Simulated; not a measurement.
# TlCl (model cell, started as layered BN type): from the cell to its phonons, part 3 of 3

Task: relax TlCl (model cell, started as layered BN type), then find its harmonic phonons.

DFT PBEsol, scalar-relativistic, plane waves, PAW.

So far. Step 4 (Relaxing to small forces for the phonons): The forces vanish by symmetry and the pressure is 0.001 GPa, within the tolerances set. The cell now holds 39.05 Å³/atom. Step 5 (Modes at Γ): Before it was imposed, the acoustic sum rule was missed by 7.5e-5 eV/Å² and the charge sum rule by 0.0065 e. Small misses are needed for a sound result but don't prove that mesh and cutoff are converged. The lowest optical mode is real, 20.6 cm⁻¹. The relaxed cell has a = 5.348, c = 6.305 Å (conventional setting).

The structure was built from a prototype and need not be the compound's stable phase.

### 6. Phonons on a q mesh

The mesh has a single point along some directions, so zone-edge points there are not solved. Linear response on a 2×2×1 q mesh gives force constants as far as a supercell of that size would, and the tensors from the zone-centre run are typed in so that the long-range dipole term is interpolated apart.

File input.yaml:

```yaml
crystal:
  lattice:
    - [5.3483464828, 0.0, 0.0]
    - [-2.6741732414, 4.6318039224, 0.0]
    - [0.0, 0.0, 6.3053847926]
  atoms:
    - { symbol: Tl, position: [0.3333333333, 0.6666666667, 0.25] }
    - { symbol: Tl, position: [0.6666666667, 0.3333333333, 0.75] }
    - { symbol: Cl, position: [0.6666666667, 0.3333333333, 0.25] }
    - { symbol: Cl, position: [0.3333333333, 0.6666666667, 0.75] }
kpoints:
  mp_grid: { grid: [6, 6, 4] }
hamiltonian:
  xc: pbesol
scf:
  occupations: { method: fixed }
output:
  eigenvalues: true
phonons:
  method: dfpt
  qmesh: [2, 2, 1]
  temperatures: { t_max: 1000, t_step: 50 }
  qpath:
    path:
      - [[0.0, 0.0, 0.0], [0.5, 0.0, 0.0], [0.33333333, 0.33333333, 0.0], [0.0, 0.0, 0.0], [0.0, 0.0, 0.5], [0.5, 0.0, 0.5], [0.33333333, 0.33333333, 0.5], [0.0, 0.0, 0.5]]
      - [[0.5, 0.0, 0.5], [0.5, 0.0, 0.0]]
      - [[0.33333333, 0.33333333, 0.5], [0.33333333, 0.33333333, 0.0]]
    npoints: 10
  non_analytic_term:
    high_frequency_dielectric_tensor: [[3.3224, 0.0, 0.0], [0.0, 3.3224, 0.0], [0.0, 0.0, 3.9944]]
    born_effective_charges:
      - { species: Tl, tensor: [[1.4778, 0.0, 0.0], [0.0, 1.4778, 0.0], [0.0, 0.0, 1.9663]] }
      - { species: Tl, tensor: [[1.4778, 0.0, 0.0], [0.0, 1.4778, 0.0], [0.0, 0.0, 1.9663]] }
      - { species: Cl, tensor: [[-1.4778, 0.0, 0.0], [0.0, -1.4778, 0.0], [0.0, 0.0, -1.9663]] }
      - { species: Cl, tensor: [[-1.4778, 0.0, 0.0], [0.0, -1.4778, 0.0], [0.0, 0.0, -1.9663]] }
    source: "zone-centre run at this cell"
```

Launch:

```sh
$ dft run input.yaml --threads 4 --pin off --max-ram 7168MiB --backend cpu --events-out ev --progress --plain --runs-dir out
```

Numbers of over 12 decimals in the logs are rounded to 6 here.

What it wrote:

```text
Warning: phonons: the dynamical matrix that this run interpolates holds no multipole term above the dipole-dipole one, and a site of this crystal is no centre of inversion, so its interpolated transverse optical and acoustic branches and sound speeds can stay off near Gamma, and the density of states and the thermodynamics with them. What a run solves at a wave vector of phonons.qpoints, Gamma apart, where the deck admits one, is free of this, and under fd what a larger phonons.supercell samples
[...]
Crystal: 4 atoms, lattice volume = 156.200 Å³
Basis set: ecut = 420 eV, 3039 PW (Γ), exchange–correlation on 72×72×96 points (8 copies of the dense FFT grid, shifted against one another)
Bands: 24, of which v1, the nominal top of the filled ones, is band 20 counted from 1 (19 counted from 0)
Symmetry: 24 space group operations
k-points: 21 of 144
[...]
SCF iter   1: F=—  HF=-24716.473023 eV  |F-HF|=—  |Δ(HF+E_count)|=         —  Δρ=3.14e-3  dr2=2.49e-2  ethr=1.77e-3  ⟨swp⟩=4.4  Hψ=1832  notcnv=0  defer=30
[...]
SCF iter   9: F=-24716.465881 eV  HF=-24716.465881 eV  |F-HF|=1.09e-11  |Δ(HF+E_count)|=  2.84e-10  Δρ=3.99e-8  dr2=3.29e-12  ethr=1.00e-12  ⟨swp⟩=8.6  Hψ=2940  notcnv=0
SCF 1 converged in 9 iterations: F = -24716.465881 eV  dr2 = 3.29e-12
[...]
NSCF: frozen V_eff on 21 k-points
[...]
DFPT response loops at q = (0, 0, 0) (fractional): preconditioner auto → none (the input reference at scf.mixing.eps_inf says where Resta's filter doesn't serve); β = 0.50; Broyden in place of MSR1
[...]
SCF converged after 9 iterations
Free energy (F): -24716.465881 eV
[...]
Internal energy: -24716.465881 eV  (E = F + TS)
E sigma→0 (E₀):  -24716.465881 eV
Fermi energy:    2.259738 eV
[...]
--- Band table (eV; the first three rows and the last of 21) ---
  k-point 0: bands = [... 16 lower, 0.0292, 0.4015, 0.4812, 0.4812, 6.7787, 6.7787, 7.1866, 7.1866]
  k-point 1: bands = [... 16 lower, 0.4134, 0.4275, 0.4275, 1.0037, 6.6977, 6.6977, 6.9887, 6.9887]
  k-point 2: bands = [... 16 lower, 0.2780, 0.2780, 1.4328, 1.4328, 6.4276, 6.4276, 6.7161, 6.7161]
  k-point 20: bands = [... 16 lower, 0.6744, 0.6744, 2.2597, 2.2597, 5.4550, 5.4550, 6.9966, 6.9966]
--- Phonons (Γ-DFPT): 4 representative perturbations + reference (Σ response iterations 12) ---
  ASR residual: 6.181e-5 → 0.000e0 eV/Å²; symmetrization residual: 1.248e-5 eV/Å²
  ASR residual per site (eV/Å²): 6.06e-5 6.06e-5 6.18e-5 6.18e-5
[...]
--- Phonons (arbitrary-q DFPT): 2 irreducible q on the 2×2×1 mesh ---
  q = [0.0000, 0.0000, 0.0000] (star 1, of the zone-centre solve; hermiticity 1.88e-5, symmetrization 6.95e-12): -0.00 0.00 0.00 20.57 20.57 32.81 58.31 75.58 94.53 94.53 104.20 104.20
  q = [0.0000, -0.5000, 0.0000] (star 3, 6 solved perturbations on 39 of 144 k-point pairs; hermiticity 3.59e-5, symmetrization 1.85e-5): 5.52 20.33 21.22 27.66 52.67 57.84 67.53 74.13 75.19 85.31 121.57 133.88
  sum rule: each row above includes the acoustic sum rule's correction from the zone centre's row sums; it moved no ω² by more than (0.69 cm⁻¹)²
  mesh force constants: q→R imaginary residual 9.32e-18; ASR residual 6.181e-5 → 0.000e0 eV/Å²; symmetrization residual 7.321e-16 eV/Å²
  interpolated dispersion: 94 rows × 12 modes
  density of states and harmonic sums: on the 14×14×10 q-mesh, interpolated from the force constants of a 2×2×1 supercell (with the dipole–dipole term of supplied tensors)
  largest difference from the sums on the solved wave vectors: F 1.14e-1 eV, S 1.78e-4 and C_V 6.34e-5 eV/K
  zero-point energy: 0.047355 eV/cell   skipped modes (ω ≤ 0): 7, of them read as no rigid motion or as one in doubt: 4 (1.224e-2 modes/cell left out, lowest -1.82 cm⁻¹)   left out of the sums: 1.15e-3 of the cell's modes: C_V's classical limit lies that fraction below 3 k_B per atom; for a crystal, a wire or a layer, F and S can be off by more, and a phonons.interpolated_qmesh denser along its periods is the remedy for the sampling
```

The job ended after 32 s (4 threads of Arm Neoverse V2, shared host; peak memory 0.8 GiB; 2 min of CPU time).

This step gave:

* sum-rule residual before enforcement: 6.18e-5 eV/Å²
* lowest mode on the q mesh (acoustic modes at Γ apart): 5.52 cm⁻¹
* highest frequency at a solved wavevector (no LO-TO term at Γ): 133.9 cm⁻¹

Frequencies (cm⁻¹) solved at each irreducible wavevector; negative means imaginary. Frequencies by wavevector, by row:

```tsv
q in reciprocal lattice units	star	mode 1	mode 2	mode 3	mode 4	mode 10	mode 11	mode 12
0 0 0	1	0	0	0	20.6	94.5	104.2	104.2
0 -0.5 0	3	5.5	20.3	21.2	27.7	85.3	121.6	133.9
```

Symmetry leaves 2 wavevectors to solve. The lowest mode among them, the acoustic zeros apart, lies at q = (0, -0.5, 0) and is real, 5.5 cm⁻¹.

### 7. Another isotope, element Cl, natural mass 35.45 amu

An isotope changes the mass and not the force constants, so no new electronic calculation is needed; the shifts show which modes move this element.

The same force constants with the mass of Cl changed from 35.450 to 36.966 u (phonopy, no LO-TO term). Both lists are sorted by frequency; levels can cross, so a row need not hold one and the same mode. Modes under 3 cm⁻¹ are left out. Isotope shifts, by row:

```tsv
q	rank	natural mass (cm⁻¹)	changed mass (cm⁻¹)
0 0 0	4	20.57	20.5
0 0 0	5	20.57	20.5
0 0 0	6	32.81	32.55
0 0 0	7	58.31	57.56
0 0 0	8	75.58	74.25
0 0 0	9	94.53	92.92
0 0 0	10	94.53	92.92
0 0 0	11	104.2	102.4
0 0 0	12	104.2	102.4
0 -0.5 0	1	5.52	5.5
0 -0.5 0	2	20.33	20.2
0 -0.5 0	3	21.22	21.15
0 -0.5 0	4	27.66	27.53
0 -0.5 0	5	52.67	52.63
0 -0.5 0	6	57.84	57.84
0 -0.5 0	7	67.53	66.42
0 -0.5 0	8	74.13	72.83
0 -0.5 0	9	75.19	74.13
0 -0.5 0	10	85.31	83.91
0 -0.5 0	11	121.6	119
0 -0.5 0	12	133.9	131.2
```

A mode of this element alone would shift by -2.07 %. The highest zone-centre frequency without the field goes from 104.2 to 102.4 cm⁻¹ (-1.8 %). The product of the frequency ratios over all optical modes at Γ is 0.891; the product rule, (m/m′)^(3k/2) (M′/M)^(3/2) with k = 2 such atoms and M the mass of the cell, gives 0.890.

### 8. Isotope substitution, element Tl, natural mass 204.38 amu

The same for Tl, from 204.38 to 202.97 u.

A mode of this element alone would shift by +0.35 %. The highest zone-centre frequency without the field goes from 104.2 to 104.3 cm⁻¹ (+0.1 %). The product of the frequency ratios over all optical modes at Γ is 1.012; the product rule, (m/m′)^(3k/2) (M′/M)^(3/2) with k = 2 such atoms and M the mass of the cell, gives 1.012.

### 9. What came out

```json
{"space group after relaxation (within 0.01 Å)": "P6_3/mmc", "volume per atom": "39.1 Å³", "gap on the k-mesh": "3.15 eV", "highest optical mode at the zone centre (no LO-TO term)": "104 cm⁻¹", "top of the zone-centre spectrum with the field": "161 cm⁻¹", "lowest optical zone-centre mode": "20.6 cm⁻¹", "mean high-frequency dielectric constant": "3.55", "mean static dielectric constant": "11.0", "largest Born charge (third of the trace)": "1.64 e", "lowest mode on the q mesh (acoustic modes at Γ apart)": "5.5 cm⁻¹", "imaginary modes on the 2×2×1 q mesh": "none"}
```

The structure is a minimum as far as tested: no mode is imaginary at the 2 irreducible wavevectors of the 2×2×1 mesh, and the softest away from the acoustic zeros lies at 6 cm⁻¹. Without the field, the optical modes at Γ span 21 to 104 cm⁻¹. The highest mode in this list at Γ, 104.2 cm⁻¹, is mostly motion of Cl (85 % of the kinetic energy). With the macroscopic field of the longitudinal modes the top of the zone-centre spectrum lies at 161 cm⁻¹, against 104 cm⁻¹ without it. Lattice motion raises the mean dielectric constant from 3.546 to 11.05. The strongest infrared line is at 104 cm⁻¹. Averaged over orientations, the strongest Raman line at 532 nm and 300 K is at 94 cm⁻¹. With the field response the log warns that the k mesh is coarse for the force constants too, so the frequencies may not be converged. The q mesh is too sparse to interpolate, so only the solved wavevectors are given. The program warns that the interpolation holds no quadrupole term, so branches close to Γ can be off in this crystal. Spin-orbit coupling is left out, which can matter for the heavy elements here. The starting cell was built on a prototype and not taken from a measurement, so the phase need not exist. These are harmonic frequencies at zero temperature: anharmonic shifts, linewidths and thermal expansion are left out.

[Logs are printed without paths, hosts, clocks, repeated set-up lines and the standing remarks that a program may print on its own settings, such as how far it seeks lower states.]

[Hosts, paths, dates, database ids (printed as entryN), source tags and the programs' standing remarks are cut or masked in the printed files.]
